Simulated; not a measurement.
**KSrH3 in Imma, a phase reached by a soft mode: following an unstable mode**

Which phase does KSrH3 in Imma, a phase reached by a soft mode fall into along its unstable mode, and how much energy does it gain?

Program: an electronic-structure code. Level of theory: DFT PBEsol, scalar-relativistic, plane waves, PAW; PAW set soft_1. Results are calculated unless marked as measured.

The structure was built from a prototype and need not be the compound's stable phase.

### 1. The structure

It takes space group Imma (No. 74, orthorhombic). Conventional cell: a = 6.604 Å, b = 9.334 Å, c = 6.567 Å, α = 90.00°, β = 90.00°, γ = 90.00°. Nearest to K lie 5 H at 2.71 to 2.82 Å. Sr has 6 H at 2.40 to 2.44 Å nearest. Nearest to H lie 2 Sr at 2.44 Å and 1 K at 2.71 Å. Nearest to H lie 2 Sr at 2.40 Å and 2 K at 2.82 Å. Farther neighbours are not listed.

### 2. Modes at Γ

This phase was reached earlier by freezing in an unstable mode of a structure of higher symmetry and relaxing. Its zone-centre modes can show that it is still unstable.

Input file input.yaml:

```yaml
crystal:
  lattice:
    - [-3.3018157276, 4.666919068, 3.283330979]
    - [3.3018157276, -4.666919068, 3.283330979]
    - [3.3018157276, 4.666919068, -3.283330979]
  atoms:
    - { symbol: K, position: [0.2275449409, 0.9775449409, 0.25] }
    - { symbol: K, position: [0.7724550591, 0.0224550591, 0.75] }
    - { symbol: Sr, position: [0.5, 0.5, 0.0] }
    - { symbol: Sr, position: [0.0, 0.5, 0.5] }
    - { symbol: H, position: [0.3599498269, 0.6099498269, 0.75] }
    - { symbol: H, position: [0.6400501731, 0.3900501731, 0.25] }
    - { symbol: H, position: [0.1857869619, 0.0, 0.6857869619] }
    - { symbol: H, position: [0.8142130381, 0.0, 0.3142130381] }
    - { symbol: H, position: [0.8142130381, 0.5, 0.8142130381] }
    - { symbol: H, position: [0.1857869619, 0.5, 0.1857869619] }
kpoints:
  mp_grid: { grid: [6, 6, 6] }
hamiltonian:
  xc: pbesol
  pseudopotentials: { kind: paw, paw: { folder: soft_1 }, xc_functional: pbe }
scf:
  occupations: { method: fixed }
output:
  eigenvalues: true
phonons:
  method: dfpt
  dielectric: true
  rigid_motions: translations
```

Run with:

```sh
$ dft run input.yaml --threads 4 --pin off --max-ram 16384MiB --backend cpu --events-out ev --progress --plain --runs-dir out
```

Numbers of over 12 decimals in the logs are rounded to 6 here.

The program printed:

```text
Engine: dft, aarch64-unknown-linux-gnu
Pseudopotentials: kind: paw
Pseudopotential: K, paw, valence charge 9, recommended cutoff 420 eV (normal), soft_1/K.paw
Pseudopotential: Sr, paw, valence charge 10, recommended cutoff 420 eV (normal), soft_1/Sr.paw
Pseudopotential: H, paw, valence charge 1, recommended cutoff 420 eV (normal), soft_1/H.paw
Functional definition: PBEsol
  exchange = pbesol_x
  correlation = pbesol_c
Crystal: 10 atoms, lattice volume = 202.375 Å³
Basis set: ecut = 420 eV, 3879 PW (Γ), exchange–correlation on 96×96×96 points (8 copies of the dense FFT grid, shifted against one another)
Bands: 32, of which v1, the nominal top of the filled ones, is band 22 counted from 1 (21 counted from 0)
Symmetry: 8 space group operations
k-points: 112 of 216 (irreducible under 1 space group operation, time reversal used)
Non-local potential: K, projectors of the file, l = 0: 3, l = 1: 2, l = 2: 2
Non-local potential: Sr, projectors of the file, l = 0: 3, l = 1: 2, l = 2: 2
Non-local potential: H, projectors of the file, l = 0: 2, l = 1: 1
PAW form: soft (Blöchl's): semilocal exchange-correlation on the pseudo side does not see the compensation charge
PAW frozen core: K, regenerated for the run's functional, and the local potential with it (the file was generated under x = pbe(κ = 0.804, μ = 0.219515), c = pbe(β = 0.066725))
PAW frozen core: Sr, regenerated for the run's functional, and the local potential with it (the file was generated under x = pbe(κ = 0.804, μ = 0.219515), c = pbe(β = 0.066725))
PAW one-centre angular grid: K, 110 points (default); XC on 64 Gauss nodes
PAW one-centre angular grid: Sr, 110 points (default); XC on 64 Gauss nodes
PAW one-centre angular grid: H, 110 points (default); XC on 64 Gauss nodes
Initial density: superposition of atomic densities (chi_scale 0.1, normalization cell, long waves kept (reshape's long-wave potential 0.00 eV rms))
Initial wavefunctions: pseudopotential atomic-orbital guess
Functional: x = pbesol(κ = 0.804, μ = 0.123457), c = pbesol(β = 0.046)
SCF iter   1: F=—  HF=-10115.684262 eV  |F-HF|=—  |Δ(HF+E_count)|=         —  Δρ=4.76e-2  dr2=6.06e0  ethr=3.10e-3  ⟨swp⟩=5.8  Hψ=14629  notcnv=0  defer=774
preconditioner: auto → Resta (q_TF=auto, 2.116 Å⁻¹)  ε∞=2.2  [insulator: Δε(μ)=3.452 eV  Ē_g=14.563 eV  n_scr=26 (ndim 8)  ℏωp=15.7 eV  f_vac=0.000  ε∞_Penn≈2.2]
SCF iter   2: F=—  HF=-10113.924101 eV  |F-HF|=—  |Δ(HF+E_count)|=    1.76e0  Δρ=1.76e-2  dr2=1.07e0  ethr=3.10e-3  ⟨swp⟩=2.1  Hψ=5491  notcnv=0  defer=803
SCF iter   3: F=—  HF=-10113.670257 eV  |F-HF|=—  |Δ(HF+E_count)|=   2.54e-1  Δρ=3.71e-3  dr2=2.59e-2  ethr=2.43e-3  ⟨swp⟩=2.3  Hψ=4101  notcnv=0  defer=874
SCF iter   4: F=—  HF=-10113.686330 eV  |F-HF|=—  |Δ(HF+E_count)|=   1.61e-2  Δρ=5.92e-4  dr2=9.45e-4  ethr=5.88e-5  ⟨swp⟩=3.2  Hψ=4278  notcnv=0  defer=895
SCF iter   5: F=—  HF=-10113.687001 eV  |F-HF|=—  |Δ(HF+E_count)|=   6.72e-4  Δρ=1.40e-4  dr2=3.67e-5  ethr=2.15e-6  ⟨swp⟩=2.4  Hψ=5005  notcnv=0  defer=896
SCF iter   6: F=—  HF=-10113.687060 eV  |F-HF|=—  |Δ(HF+E_count)|=   5.81e-5  Δρ=2.98e-5  dr2=1.43e-6  ethr=8.33e-8  ⟨swp⟩=2.0  Hψ=4933  notcnv=0  defer=896
SCF iter   7: F=—  HF=-10113.687007 eV  |F-HF|=—  |Δ(HF+E_count)|=   5.25e-5  Δρ=9.29e-6  dr2=1.93e-7  ethr=3.24e-9  ⟨swp⟩=2.0  Hψ=6046  notcnv=0  defer=886
SCF iter   8: F=—  HF=-10113.687007 eV  |F-HF|=—  |Δ(HF+E_count)|=   5.17e-8  Δρ=2.08e-6  dr2=9.18e-9  ethr=4.38e-10  ⟨swp⟩=2.0  Hψ=4467  notcnv=0  defer=886
SCF iter   9: F=—  HF=-10113.687007 eV  |F-HF|=—  |Δ(HF+E_count)|=   5.03e-9  Δρ=4.56e-7  dr2=5.43e-10  ethr=2.09e-11  ⟨swp⟩=2.0  Hψ=4812  notcnv=0  defer=886
SCF iter  10: F=-10113.687007 eV  HF=-10113.687007 eV  |F-HF|=1.27e-11  |Δ(HF+E_count)|=  6.78e-10  Δρ=7.13e-8  dr2=1.42e-11  ethr=1.00e-12  ⟨swp⟩=20.9  Hψ=34000  notcnv=0
SCF 1 converged in 10 iterations: F = -10113.687007 eV  dr2 = 1.42e-11
  greatest PAW one-centre occupation: 0.987 electrons in one spin orbital (limit 2), on the Sr atom at site 3 (counted from 0), in its partial waves of l = 0
NSCF: frozen V_eff on 5 k-points
DFPT response loops at Γ: preconditioner auto → Resta (q_TF=auto, 2.116 Å⁻¹)  ε∞=5.0 (no band partly filled); β = 1.00, the filter's whole step (`scf.mixing.beta` (0.50) is not read by the response loops at its default; to damp them type it under 1.00, their step now; it binds the ground state too); Broyden in place of MSR1
── the response to a field inside a basis, on 6×6×6 k-points: an SCF that follows is theirs, and a resumed run solves both again ──
Bands: 23, of which v1, the nominal top of the filled ones, is band 22 counted from 1 (21 counted from 0)
k-points: 45 of 216
Initial density: handed on by an earlier stage of this run
Initial wavefunctions: pseudopotential atomic-orbital guess (no wavefunctions were taken with the density)
Eigensolver: Dense (45 Hₖ)
SCF iter   1: F=—  HF=-10113.673278 eV  |F-HF|=—  |Δ(HF+E_count)|=         —  Δρ=1.19e-4  dr2=8.08e-6  ethr=1.00e-1
preconditioner: auto → Resta (q_TF=auto, 2.116 Å⁻¹)  ε∞=2.5  [insulator: Δε(μ)=2.495 eV  Ē_g=12.814 eV  n_scr=26 (ndim 8)  ℏωp=15.7 eV  f_vac=0.002  ε∞_Penn≈2.5]
SCF iter   2: F=—  HF=-10113.673284 eV  |F-HF|=—  |Δ(HF+E_count)|=   6.12e-6  Δρ=6.02e-5  dr2=2.11e-6  ethr=1.84e-8
SCF iter   3: F=-10113.673287 eV  HF=-10113.673287 eV  |F-HF|=5.16e-8  |Δ(HF+E_count)|=   3.02e-6  Δρ=5.13e-6  dr2=5.46e-8  ethr=4.78e-9
SCF 1 converged in 3 iterations: F = -10113.673287 eV  dr2 = 5.46e-8
DFPT response loops at Γ: preconditioner auto → Resta (q_TF=auto, 2.116 Å⁻¹)  ε∞=4.9 (no band partly filled); β = 1.00, the filter's whole step (`scf.mixing.beta` (0.50) is not read by the response loops at its default; to damp them type it under 1.00, their step now; it binds the ground state too); Broyden in place of MSR1
SCF converged after 10 iterations
Free energy (F): -10113.687007 eV
Harris-Foulkes:  -10113.687007 eV  (|F-HF|=1.27e-11)
Internal energy: -10113.687007 eV  (E = F + TS)
E sigma→0 (E₀):  -10113.687007 eV
Fermi energy:    2.085189 eV
--- Per-component energies (eV) ---
  E_band       = -501.341904
  E_kinetic    = 1051.378567
  E_local      = -2814.312585  (includes V_loc(G=0)·N_el)
  E_nonlocal   = 499.901722
  E_hartree    = 808.690093
  E_xc         = -666.083843
  E_vxc        = -705.522010  (∫ρ·V_xc dr)
  E_paw        = -6807.399766  (= ΣΔE_a)
  E_vpaw       = -150.162485  (= ΣTr[D̂ρ^β])
  E_aug_tail   = -0.005335  (compensation charges beyond the density's cutoff)
  E_ewald      = -2186.340325
  E_core_change = 0.484466  (= ΣΔE_core)
  E_smearing   = -0.000000  (= −TS)
  E_closure    = 0.000000  (closes the sum)
  Σ components = -10113.687007   (vs F -10113.687007, Δ=0.00e0)
--- Band table (eV; the first three rows and the last of 112) ---
  k-point 0: bands = [... 18 lower, 1.2340, 1.9333, 1.9729, 2.0852, 5.4275, 5.4862, 5.4929, 7.8594, ... 6 higher]
  k-point 1: bands = [... 18 lower, 1.2847, 1.7544, 1.8732, 1.9961, 5.4514, 5.5342, 5.6041, 7.6800, ... 6 higher]
  k-point 2: bands = [... 18 lower, 1.3483, 1.4230, 1.7149, 1.8342, 5.5130, 5.8227, 5.9332, 6.7777, ... 6 higher]
  k-point 111: bands = [... 18 lower, 1.1269, 1.4019, 1.7361, 1.7657, 4.5148, 6.3030, 6.5646, 6.9244, ... 6 higher]
--- Phonons (Γ-DFPT): 12 representative perturbations + reference, on 112 of 216 k-points (Σ response iterations 44) ---
  k mesh reduced under 1 symmetry operation, with k and −k counted as one. Each operation leaves every solved perturbation unchanged. A smaller set is not considered because the run solves the response to a homogeneous field
  ASR residual: 1.297e-4 → 0.000e0 eV/Å²; symmetrization residual: 3.464e-7 eV/Å²
  ASR residual per site (eV/Å²): 1.91e-5 1.91e-5 1.30e-4 1.30e-4 1.01e-5 1.01e-5 1.13e-5 1.13e-5 1.13e-5 1.13e-5
  Γ frequencies (cm⁻¹): -115.40 0.00 0.00 0.00 55.38 93.22 101.72 106.38 108.98 125.48 127.21 128.00 155.00 191.10 309.61 357.51 391.09 414.79 434.75 497.44 547.49 600.90 619.91 685.96 941.00 997.10 1019.34 1033.63 1064.28 1178.87
  ε∞ (high-frequency dielectric tensor):
        3.139718     0.000000     0.000000
        0.000000     3.134933    -0.000000
        0.000000    -0.000000     3.155482
  softest optical mode at Γ: -115.40 cm⁻¹; the repairs (sum rule, projections) moved no ω² at Γ by more than (2.54 cm⁻¹)²
  Born effective charges Z* (e; rows j = field, columns β = displacement):
    site 0:
         1.11294    0.00000   -0.00000
         0.00000    1.03853   -0.00000
         0.00000   -0.00000    1.07804
    site 1:
         1.11294    0.00000   -0.00000
         0.00000    1.03853   -0.00000
         0.00000   -0.00000    1.07804
    site 2:
         1.82266   -0.00000    0.00000
        -0.00000    1.91105   -0.00305
         0.00000    0.06721    1.84969
    site 3:
         1.82266   -0.00000   -0.00000
        -0.00000    1.91105    0.00305
        -0.00000   -0.06721    1.84969
    site 4:
        -0.91342    0.00000    0.00000
         0.00000   -1.13719   -0.00000
         0.00000   -0.00000   -0.93711
    site 5:
        -0.91342    0.00000    0.00000
         0.00000   -1.13719   -0.00000
         0.00000   -0.00000   -0.93711
    site 6:
        -1.01109    0.00000   -0.11733
         0.00000   -0.90620   -0.00000
        -0.11908   -0.00000   -0.99531
    site 7:
        -1.01109    0.00000   -0.11733
         0.00000   -0.90620   -0.00000
        -0.11908   -0.00000   -0.99531
    site 8:
        -1.01109    0.00000    0.11733
         0.00000   -0.90620   -0.00000
         0.11908   -0.00000   -0.99531
    site 9:
        -1.01109    0.00000    0.11733
         0.00000   -0.90620   -0.00000
         0.11908   -0.00000   -0.99531
  Z* charge neutrality: 6.317e-3 e pre-enforcement
  solved inside a basis spanned on kpoints, on 6×6×6 k-points, its susceptibility summed on 8×8×8: ε∞ is read to err by 7.9e-3, Z* by 1.2e-2 e (field_mesh: kpoints solves on kpoints); Z* is corrected for what the basis lacks
  optical modes at Γ without the LO–TO term, one row a degenerate level:
      ω (cm⁻¹)  modes    IR ((D/Å)²/amu)
       -115.40      1            21.2529
         55.38      1             0.0000
         93.22      1             0.0000
        101.72      1             1.2720
        106.38      1             0.0000
        108.98      1             0.6058
        125.48      1             0.0000
[...]
optical modes at Γ + LO–TO along q̂ = [1.0000, 0.0000, 0.0000]:
      ω (cm⁻¹)  modes    IR ((D/Å)²/amu)
[...]
optical modes at Γ + LO–TO along q̂ = [0.0000, 1.0000, 0.0000]:
      ω (cm⁻¹)  modes    IR ((D/Å)²/amu)
[...]
optical modes at Γ + LO–TO along q̂ = [0.0000, 0.0000, 1.0000]:
      ω (cm⁻¹)  modes    IR ((D/Å)²/amu)
[...]
497.44      1             0.0000
        498.93      1             3.1070
        600.90      1             0.0000
        619.91      1             0.0000
        685.96      1             0.0000
        695.71      1            51.2161
        941.00      1            45.5962
        997.10      1             0.0000
       1019.34      1            50.9133
       1064.28      1             0.0000
       1129.36      1            80.9460
       1178.87      1             0.0000
```

Wall time 6.6 min (4 threads of Arm Neoverse V1, shared host); peak memory 3 GiB.

This step gave:

* gap on the k-mesh: 2.430 eV
* volume per atom: 20.24 Å³
* sum-rule residual before enforcement: 1.30e-4 eV/Å²
* miss of the charge sum rule: 0.006317 e
* estimated error of the dielectric tensor: 0.007878
* estimated error of the Born charges: 0.01249 e
* point group: mmm
* highest optical mode at the zone centre (no LO-TO term): 1179 cm⁻¹
* lowest optical zone-centre mode: -115.4 cm⁻¹
* mean high-frequency dielectric constant: 3.143
* largest Born charge (third of the trace): 1.861 e
* top of the zone-centre spectrum with the field: 1179 cm⁻¹

Without the LO-TO term. Patterns of degenerate modes are one choice out of their space. Modes at Γ, with each element's share of the kinetic energy (negative means imaginary):

| mode | frequency (cm⁻¹) | symmetry | K % | Sr % | H % |
| --- | --- | --- | --- | --- | --- |
| 1 | -115.4 | B3u | 30 | 9 | 62 |
| 2 | 0.0 | acoustic | 30 | 68 | 2 |
| 3 | 0.0 | acoustic | 30 | 68 | 2 |
| 4 | 0.0 | acoustic | 30 | 68 | 2 |
| 5 | 55.4 | B2g | 96 | 0 | 4 |
| 6 | 93.2 | B3g | 100 | 0 | 0 |
| 7 | 101.7 | B2u | 70 | 30 | 1 |
| 8 | 106.4 | Ag | 100 | 0 | 0 |
| 9 | 109.0 | B1u | 48 | 52 | 0 |
| 10 | 125.5 | Au | 0 | 99 | 1 |
| 11 | 127.2 | B1u | 21 | 78 | 0 |
| 12 | 128.0 | B2u | 0 | 99 | 1 |
| 13 | 155.0 | B3u | 40 | 21 | 39 |
| 14 | 191.1 | B1g | 0 | 0 | 100 |
| 15 | 309.6 | B2g | 3 | 0 | 97 |
| 16 | 357.5 | B3u | 0 | 2 | 98 |
| 17 | 391.1 | Au | 0 | 1 | 99 |
| 18 | 414.8 | B2u | 0 | 3 | 97 |
| 19 | 434.8 | B1u | 0 | 1 | 99 |
| 20 | 497.4 | Ag | 0 | 0 | 100 |
| 21 | 547.5 | B1u | 0 | 1 | 99 |
| 22 | 600.9 | B3g | 0 | 0 | 100 |
| 23 | 619.9 | B2g | 0 | 0 | 100 |
| 24 | 686.0 | Ag | 0 | 0 | 100 |
| 25 | 941.0 | B2u | 0 | 1 | 99 |
| 26 | 997.1 | B3g | 0 | 0 | 100 |
| 27 | 1019.3 | B3u | 0 | 1 | 99 |
| 28 | 1033.6 | B1u | 0 | 1 | 99 |
| 29 | 1064.3 | B1g | 0 | 0 | 100 |
| 30 | 1178.9 | B3g | 0 | 0 | 100 |

Displacements in mode 1 (-115.4 cm⁻¹), the largest set to 1:
```
K1  -0.11  0.00  0.00
K2  -0.11  0.00  0.00
Sr3  0.04  0.00  0.00
Sr4  0.04  0.00  0.00
H5   1.00  0.00  0.00
H6   1.00  0.00  0.00
H7  -0.05  0.00  0.13
H8  -0.05  0.00  0.13
H9  -0.05  0.00 -0.13
H10 -0.05  0.00 -0.13
```

Displacements in mode 28 (1033.6 cm⁻¹), the largest set to 1:
```
K1   0.00  0.00  0.00
K2   0.00  0.00  0.00
Sr3  0.00  0.00  0.02
Sr4  0.00  0.00  0.02
H5   0.00  0.00  0.15
H6   0.00  0.00  0.15
H7  -1.00  0.00 -0.86
H8  -1.00  0.00 -0.86
H9   1.00  0.00 -0.86
H10  1.00  0.00 -0.86
```

Before it was imposed, the acoustic sum rule was missed by 1.3e-4 eV/Å² and the charge sum rule by 0.0063 e. Small misses are needed for a sound result but don't prove that mesh and cutoff are converged. The lowest optical mode is imaginary, 115.4i cm⁻¹, so the energy falls along it.

### 3. The mode frozen in, largest atomic shift 0 Å

The mode followed lies at Γ with frequency 115.4i cm⁻¹, the softest among the wavevectors solved. At small amplitude the distorted cell has space group no. 46 by a symmetry search on the positions. The undistorted cell that holds it gives the zero of energy on the same k mesh.

Edit input.yaml of step 2 so:

```diff
@@ -22,8 +22,6 @@
 scf:
-  occupations: { method: fixed }
+  occupations: { method: gaussian, width: 0.02 }
 output:
+  forces: true
+  stress: true
   eigenvalues: true
-phonons:
-  method: dfpt
-  dielectric: true
-  rigid_motions: translations
```

The program printed:

```text
[...]
Crystal: 10 atoms, lattice volume = 202.375 Å³
Basis set: ecut = 420 eV, 3879 PW (Γ), exchange–correlation on 90×90×90 points (8 copies of the dense FFT grid, shifted against one another)
Bands: 32, of which v1, the nominal top of the filled ones, is band 22 counted from 1 (21 counted from 0)
Symmetry: 8 space group operations
[...]
k-points: 46 of 216
[...]
k-point 0: bands = [... 18 lower, 1.2340, 1.9332, 1.9729, 2.0852, 5.4275, 5.4862, 5.4928, 7.8594, ... 5 higher]
  k-point 1: bands = [... 18 lower, 1.2847, 1.7544, 1.8731, 1.9961, 5.4514, 5.5342, 5.6040, 7.6800, ... 5 higher]
  k-point 2: bands = [... 18 lower, 1.3482, 1.4230, 1.7149, 1.8342, 5.5130, 5.8226, 5.9331, 6.7777, ... 5 higher]
  k-point 45: bands = [... 18 lower, 1.1269, 1.4018, 1.7361, 1.7657, 4.5147, 6.3030, 6.5646, 6.9244, ... 5 higher]
[key lines of the parts left out:]
SCF converged after 7 iterations
Free energy (F): -10113.687007 eV
Fermi energy:    3.299964 eV
P = ⅓ Tr σ = 0.0001 GPa (0.001 kbar)
```

It took 4.5 s on 4 threads; peak memory 0.63 GiB.

Numbers from this step:

* pressure: 7.20e-5 GPa
* energy from the undistorted cell: 0 meV/atom

At this level the gap is 2.43 eV on the k-mesh of the self-consistent run, which can miss the band edges.

### 4. The mode frozen in, largest atomic shift 0.32 Å

The atoms are moved along the unstable eigenvector, the largest shift by 0.32 Å, with the cell fixed.

input.yaml, the sections that differ from step 3:

```yaml
crystal:
  lattice:
    - [-3.3018157276, 4.666919068, 3.283330979]
    - [3.3018157276, -4.666919068, 3.283330979]
    - [3.3018157276, 4.666919068, -3.283330979]
  atoms:
    - { symbol: K, position: [0.2275449409, 0.9830805489, 0.255535608] }
    - { symbol: K, position: [0.7724550591, 0.0279906671, 0.755535608] }
    - { symbol: Sr, position: [0.5, 0.4980261346, -0.0019738654] }
    - { symbol: Sr, position: [0.0, 0.4980261346, 0.4980261346] }
    - { symbol: H, position: [0.3599498269, 0.5614916411, 0.7015418142] }
    - { symbol: H, position: [0.6400501731, 0.3415919873, 0.2015418142] }
    - { symbol: H, position: [0.1794257906, -0.0037009152, 0.688447218] }
    - { symbol: H, position: [0.8078518668, -0.0037009152, 0.3168732942] }
    - { symbol: H, position: [0.8205742094, 0.5090214274, 0.8168732942] }
    - { symbol: H, position: [0.1921481332, 0.5090214274, 0.188447218] }
# kpoints, hamiltonian, scf, output: as in step 3
```

The program printed:

```text
[...]
Crystal: 10 atoms, lattice volume = 202.375 Å³
Basis set: ecut = 420 eV, 3879 PW (Γ), exchange–correlation on 90×90×90 points (8 copies of the dense FFT grid, shifted against one another)
Bands: 32, of which v1, the nominal top of the filled ones, is band 22 counted from 1 (21 counted from 0)
Symmetry: 4 space group operations
[...]
k-points: 46 of 216 (time reversal used)
[...]
k-point 0: bands = [... 18 lower, 1.2792, 1.9410, 1.9739, 2.0258, 5.4277, 5.5041, 5.5454, 7.8510, ... 5 higher]
  k-point 1: bands = [... 18 lower, 1.3264, 1.7381, 1.8808, 1.9684, 5.4751, 5.5342, 5.6247, 7.6862, ... 5 higher]
  k-point 2: bands = [... 18 lower, 1.3458, 1.4537, 1.7231, 1.8297, 5.5234, 5.8223, 5.9258, 6.7502, ... 5 higher]
  k-point 45: bands = [... 18 lower, 1.1132, 1.4104, 1.7290, 1.7838, 4.5240, 6.3033, 6.4470, 6.8959, ... 5 higher]
[key lines of the parts left out:]
SCF converged after 8 iterations
Free energy (F): -10113.690837 eV
Fermi energy:    3.274912 eV
P = ⅓ Tr σ = -0.1160 GPa (-1.160 kbar)
```

Wall time 8.6 s (4 threads); peak memory 0.6 GiB; 33 s of CPU time.

Numbers from this step:

- pressure: -0.1160 GPa
- gap on the k-mesh: 2.498 eV
- energy from the undistorted cell: -0.383 meV/atom

The energy, extrapolated to zero smearing, is -0.38 meV/atom against the undistorted cell.

The run ends at a pressure of -0.12 GPa, with forces up to 0.069 eV/Å.

### 5. Energy along the mode, all amplitudes (two of the runs are shown above)

An imaginary frequency means negative curvature, so the energy should fall and then rise again as anharmonic terms take over.

This step gave:

```yaml
depth_at_the_lowest_point_sampled: 0.383 meV/atom
largest_atomic_shift_at_that_point: 0.32 Å
```

Energy from the parent against largest atomic shift:

| largest atomic shift (Å) | energy from the parent (meV/atom) |
| --- | --- |
| 0.000 | 0 |
| 0.040 | -0.013 |
| 0.080 | -0.052 |
| 0.140 | -0.146 |
| 0.220 | -0.297 |
| 0.320 | -0.383 |
| 0.450 | 0.125 |
| 0.600 | 2.62 |

Displacement at unit largest shift by atom:

| atom | x (Å) | y (Å) | z (Å) | size |
| --- | --- | --- | --- | --- |
| K1 | 0.11 | 0.00 | 0.00 | 0.11 |
| K2 | 0.11 | 0.00 | 0.00 | 0.11 |
| Sr3 | -0.04 | 0.00 | 0.00 | 0.04 |
| Sr4 | -0.04 | 0.00 | 0.00 | 0.04 |
| H5 | -1.00 | 0.00 | 0.00 | 1.00 |
| H6 | -1.00 | 0.00 | 0.00 | 1.00 |
| H7 | 0.06 | 0.00 | -0.13 | 0.14 |
| H8 | 0.06 | 0.00 | -0.13 | 0.14 |
| H9 | 0.06 | 0.00 | 0.13 | 0.14 |
| H10 | 0.06 | 0.00 | 0.13 | 0.14 |

The lowest of the steps tried is at 0.32 Å, 0.383 meV/atom below the parent; the bottom of the well need not coincide with a step.

(Part 1 of 3 ends here.)

[Logs are printed without paths, hosts, clocks, repeated set-up lines and the standing remarks that a program may print on its own settings, such as how far it seeks lower states.]

[Hosts, paths, dates, database ids (printed as entryN), source tags and the programs' standing remarks are cut or masked in the printed files.]
